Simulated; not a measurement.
**I(V) of Sc(0001) / 4.5 Å / 2 layers Mg(0001) / 5.5 Å / Sc(0001)**

The cell holds 22 atoms: 20 Sc and 2 Mg. Its edges and angles: a = 3.309 Å, b = 3.309 Å, c = 73.863 Å, α = 90.0°, β = 90.0°, γ = 120.0°. It derives from Sc and Mg. Regions: left lead, 10 atoms (10 Sc); right lead, 10 atoms (10 Sc); film, 2 atoms (2 Mg). Vacuum lies along c.

- method: plane-wave DFT, PBE, PAW files; density and current solved under bias between two reservoirs (Landauer), atoms on ideal sites; PAW set soft_1
- program: unnamed code
- settings of one run: cutoff 420 eV, 7×7×1 k-mesh, Fermi-Dirac occupations, smearing width 0.1 eV, lead face Sc(0001), film Mg(0001), film layers 2, gap left 4.5 Å, gap right 5.5 Å, PAW set soft 1
- cost: 2 runs, 30 min in all on 4 threads of Arm Neoverse V1, shared host (the runs of this entry)
- notes: The program’s warnings: xc potential rough in thin density. On every other k-point the current without the probe differs by up to 20 % (at 0.5 V), so the mesh isn’t converged.
- conductance at 0 V, with the probe: 1.8e14 S/m²
- current density at 0.5 V, with the probe: 3.38e13 A/m²
- voltage drop at 0.5 V, with the probe: 0.461 V

With the voltage probe the junction passes 3.4e13 A/m² at 0.5 V and has a conductance of 1.8e14 S/m² at 0 V. With 0.22 G0 per surface cell the junction lies between tunnelling and contact.

[Hosts, paths, dates, database ids (printed as entryN), source tags and the programs' standing remarks are cut or masked in the printed files.]
